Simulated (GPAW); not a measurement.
## Ta2NOS MXene monolayer: dipole along the normal against field, fitted and tested on a withheld row

System: Ta2NOS MXene monolayer, 1 S, 2 Ta, 1 N and 1 O in the cell. Cell as run: a = 3.189, b = 3.189, c = 23.057 Å, angles 90.0, 90.0, 120.0°, 5 atoms. From the study “Ta2NOS MXene monolayer in an electric field”.

Method: GPAW, PAW setups; layer in a repeated cell with vacuum, relaxation of atoms and in-plane cell; induced dipole against applied field (GPAW 26.7.0). Settings shared by all rows: cutoff 500 eV. The cell holds an odd number of electrons, so without spin polarisation it must come out metallic and without a moment, whatever its true state. The layer's cell and atoms come from the relaxation; spin-orbit coupling and temperature are left out.

Results; the value marked ? is withheld:

| field (V/Å) | dipole along the normal (e·Å) |
| --- | --- |
| -0.2 | ? |
| -0.1 | -0.0313 |
| -0.05 | -0.0155 |
| 0 | 0.0000 |
| 0.05 | 0.0163 |
| 0.1 | 0.0321 |
| 0.2 | 0.0639 |
| 0.3 | 0.0957 |

Q: Fit the rows given and predict the dipole along the normal at field = -0.2 V/Å.

**Law.** In a weak field the induced dipole is proportional to the field, so the points should lie on a straight line whose intercept is the permanent dipole. In symbols, p = c0 + c1 F, with dipole along the normal in e·Å.

**Fit.** Least squares on 7 rows: the means are 0.0714286 for F and 0.0230286 for the value; the sums about the means are Sxx = 0.119286 and Sxy = 0.0379057. So c1 = Sxy/Sxx = 0.317772 and c0 = 0.0230286 − c1 × 0.0714286 = 3.3054e-4.

| field (V/Å) | computed | fit | computed − fit |
| --- | --- | --- | --- |
| -0.1 | -0.0313 | -0.03145 | 0.00015 |
| -0.05 | -0.0155 | -0.01556 | 0.00006 |
| 0 | 0.0000 | 0.00033 | -0.00033 |
| 0.05 | 0.0163 | 0.01622 | 0.00008 |
| 0.1 | 0.0321 | 0.03211 | -0.00001 |
| 0.2 | 0.0639 | 0.06388 | 0.00002 |
| 0.3 | 0.0957 | 0.09566 | 0.00004 |

The slope, 0.318 e Å²/V, is the response of the cell; times 14.40 eV Å it is a polarisability volume α of 4.58 Å³. Over the cell's area of 8.806 Å², 4πα/A = 6.53 Å, which in a slab model is d (1 − 1/ε).

**Prediction.** At field = -0.2 V/Å the law predicts -0.06322 e·Å. The computed value is -0.0630 e·Å, 0.00022 above the prediction (0.4 % of it). The row lies beyond the fitted rows, so this is an extrapolation. The miss is 1.6 times the rms residual of the fit, 0.00014.

Measured cost of this study's runs, whether or not they are used above (GPAW, whole script, PBE, Ta2SNO, 5 atoms, k-mesh 12×12, cutoff 500 eV): 8 runs, 2 to 7 min each, on 1 thread of Arm Neoverse V1, shared host.

[Hosts, paths, dates, database ids (printed as entryN), source tags and the programs' standing remarks are cut or masked in the printed files.]
